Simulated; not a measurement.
# BAs monolayer: modes against biaxial strain in the plane of the sheet, part 3 of 3

Wanted: the shifts of the zone-centre modes of BAs monolayer with strain.

DFT PBE, scalar-relativistic, plane waves, PAW; PAW set soft_1.

So far, highest optical mode at the zone centre (no LO-TO term) (cm⁻¹): step 4 (modes at rest) 805.

### 6. Modes of this member: biaxial strain of +5 % in the plane of the sheet (continued)

Without the LO-TO term. Patterns of degenerate modes are one choice out of their space. Modes at Γ, with each element's share of the kinetic energy:

```tsv
mode	frequency (cm⁻¹)	symmetry	B %	As %
1	0.0	acoustic	13	87
2	0.0	acoustic	13	87
3	0.0	acoustic	13	87
4	193.1	A2''	87	13
5	659.5	E'	87	13
6	659.5	E'	87	13
```

Displacements in mode 4 (193.1 cm⁻¹), the largest set to 1:
```
B1   0.00  0.00  1.00
As2  0.00  0.00 -0.14
```

Displacements in mode 5 (659.5 cm⁻¹), the largest set to 1:
```
B1   0.00  1.00  0.00
As2  0.00 -0.14  0.00
```

The lowest optical mode is real, 193 cm⁻¹, and the highest lies at 659.5 cm⁻¹.

For the highest optical mode at the zone centre (no LO-TO term), step 4 gave 805 cm⁻¹; this run, with strain 5 %, gives 660 cm⁻¹ (-18 %).

### 7. Ground state of a member: biaxial strain of -3 % in the plane of the sheet

The cell takes a biaxial strain of -3 % in the plane of the sheet. The cell is held, and symmetry fixes the atoms.

Contents of input.yaml:

```yaml
crystal:
  lattice:
    - [3.2829342712, 0.0, 0.0]
    - [-1.6414671356, 2.8431044778, 0.0]
    - [0.0, 0.0, 23.8]
  atoms:
    - { symbol: B, position: [0.3333333333, 0.6666666667, 0.4201680672] }
    - { symbol: As, position: [0.6666666667, 0.3333333333, 0.4201680672] }
  periodic: [true, true, false]
kpoints:
  mp_grid: { grid: [9, 9, 1] }
hamiltonian:
  xc: pbe
  pseudopotentials: { kind: paw, paw: { folder: soft_1 } }
scf:
  occupations: { method: gaussian, width: 0.02 }
output:
  forces: true
  stress: true
  eigenvalues: true
```

On the command line:

```sh
> dft run input.yaml --threads 4 --pin off --max-ram 16384MiB --backend cpu --events-out ev --progress --plain --runs-dir out
```

Numbers of over 12 decimals in the logs are rounded to 6 here.

Log:

```text
[...]
Crystal: 2 atoms, lattice volume = 222.143 Å³
Basis set: ecut = 420 eV, 4423 PW (Γ), exchange–correlation on 48×48×320 points (8 copies of the dense FFT grid, shifted against one another)
Bands: 13, of which v1, the nominal top of the filled ones, is band 9 counted from 1 (8 counted from 0)
Symmetry: 12 space group operations
[...]
k-points: 12 of 81 (time reversal used)
[...]
k-point 1: bands = [... 5 lower, -18.8879, -8.8630, -7.2690, -6.6041, -1.0712 (-1.0713°), -0.2627 (-0.2628°), -0.0425, 0.7105]
  k-point 2: bands = [... 5 lower, -18.3476, -9.3568, -8.2478, -7.3813, -0.9702 (-0.9702°), -0.3940 (-0.3942°), 0.5263, 0.8902]
  k-point 11: bands = [... 5 lower, -15.8607, -12.8577, -11.1552, -4.7563, -4.0712, 1.6308, 2.3474, 4.0004]
  ° read free of the cell's end (the report's vacuum.weakly_bound_levels)
[key lines of the parts left out:]
SCF converged after 8 iterations
Free energy (F): -5011.250515 eV
Fermi energy:    -4.413749 eV
P = ½ c Tr σ = 5.6790 N/m
```

Wall time 1 s (4 threads of Arm Neoverse V2, shared host); peak memory 0.42 GiB; 3.5 s of CPU time.

This step gave:

| Item | Value |
| --- | --- |
| gap on the k-mesh | 0.6852 eV |
| area per atom | 4.667 Å² |

The forces vanish by symmetry.

### 8. Zone-centre modes of the member: biaxial strain of -3 % in the plane of the sheet

The zone-centre modes follow for biaxial strain of -3 % in the plane of the sheet.

input.yaml: that of step 7 with these lines changed.

```diff
@@ -15,6 +15,6 @@
 scf:
-  occupations: { method: gaussian, width: 0.02 }
+  occupations: { method: fixed }
 output:
-  forces: true
-  stress: true
   eigenvalues: true
+phonons:
+  method: dfpt
```

Log:

```text
[...]
Crystal: 2 atoms, lattice volume = 222.143 Å³
Basis set: ecut = 420 eV, 4423 PW (Γ), exchange–correlation on 48×48×320 points (8 copies of the dense FFT grid, shifted against one another)
Bands: 13, of which v1, the nominal top of the filled ones, is band 9 counted from 1 (8 counted from 0)
Symmetry: 12 space group operations
[...]
k-point 24: bands = [... 5 lower, -17.0294, -11.6864, -9.7157, -6.7011, -1.8919, 0.9758 (0.9758°), 1.4314, 2.2271]
  ° read free of the cell's end (the report's vacuum.weakly_bound_levels)
[...]
ASR residual: 6.125e-5 → 0.000e0 eV/Å²; symmetrization residual: 1.848e-6 eV/Å²
[...]
ASR residual per site (eV/Å²): 6.12e-5 3.30e-5
  Γ frequencies (cm⁻¹): 0.00 0.00 0.00 146.12 902.53 902.53
[...]
[key lines of the parts left out:]
SCF converged after 10 iterations
Free energy (F): -5011.250515 eV
Fermi energy:    -4.756349 eV
```

It took 8.3 s on 4 threads; peak memory 0.69 GiB; 30 s of CPU time.

Numbers from this step:

```yaml
sum_rule_residual_before_enforcement: 6.12e-5 eV/Å²
highest_optical_mode_at_the_zone_centre_no_lo_to_term: 902.5 cm⁻¹
lowest_optical_zone_centre_mode: 146.1 cm⁻¹
```

Without the LO-TO term. Patterns of degenerate modes are one choice out of their space. The modes at Γ (shares of kinetic energy by element, %):

```tsv
mode	frequency (cm⁻¹)	symmetry	B %	As %
1	0.0	acoustic	13	87
2	0.0	acoustic	13	87
3	0.0	acoustic	13	87
4	146.1	A2''	87	13
5	902.5	E'	87	13
6	902.5	E'	87	13
```

The lowest optical mode is real, 146 cm⁻¹, and the highest lies at 902.5 cm⁻¹.

Between step 4 and this run (strain -3 %) the value for the highest optical mode at the zone centre (no LO-TO term) moves from 805 cm⁻¹ to 903 cm⁻¹ (+12 %).

### 9. All members side by side

The members are set side by side, also those not shown above.

Energies are extrapolated to zero smearing, and E0 is that at rest; the cell is clamped and the atoms are relaxed. State of the crystal along the series:

```tsv
strain (%)	E - E0 (meV/atom)	gap on mesh (eV)
-3	48.91	0.6852
-2	21.08	0.7106
-1	5.11	0.7341
0	0	0.7552
1	4.815	0.7742
2	18.68	0.7915
3	40.78	0.8069
4	70.35	0.8204
5	106.7	0.8327
```

Optical modes are counted from below at rest and tracked from member to member by their patterns, and modes that stay within 0.3 cm⁻¹ of each other stand once; labels, where given, are those at rest; the cell is clamped and the atoms are relaxed. Optical modes along the series:

```tsv
strain (%)	optical mode 1 A2'' (cm⁻¹)	optical mode 2 E' (cm⁻¹)
-3	146.1	902.5
-2	164	869.3
-1	176.8	836.9
0	185.8	805.4
1	191.7	774.7
2	195.2	744.8
3	196.4	715.7
4	195.7	687.3
5	193.1	659.5
```

Value and slope at zero strain of a cubic (a lower polynomial where under five rows exist) through the rows within 2 % of rest. Slopes at rest:

```tsv
mode	frequency (cm⁻¹)	shift per percent of strain (cm⁻¹)
optical mode 1 A2''	185.8	7.37
optical mode 2 E'	805.4	-31.1
```

### 10. What came out

| Item | Value |
| --- | --- |
| members | 9 |
| highest optical mode at the zone centre (no LO-TO term), at rest | 805.4 cm⁻¹ |
| optical mode 1 A2'', shift per percent | 7.37 cm⁻¹ |
| optical mode 2 E', shift per percent | -31.10 cm⁻¹ |

What this shows: Within 2 % of rest optical mode 1 A2'' bends away from a straight line, so a single slope holds only near rest. The fastest shift in the table of slopes is -31.1 cm⁻¹ for each percent (optical mode 2 E'). These are harmonic frequencies at zero temperature: anharmonic shifts, linewidths and thermal expansion are left out. The starting cell was built on a prototype and not taken from a measurement. Only the zone centre was solved, so an instability at another wavevector cannot show here. In a sheet the LO-TO splitting vanishes at the zone centre, so no such term is missing here.

[Logs are printed without paths, hosts, clocks, repeated set-up lines and the standing remarks that a program may print on its own settings, such as how far it seeks lower states.]

[Hosts, paths, dates, database ids (printed as entryN), source tags and the programs' standing remarks are cut or masked in the printed files.]
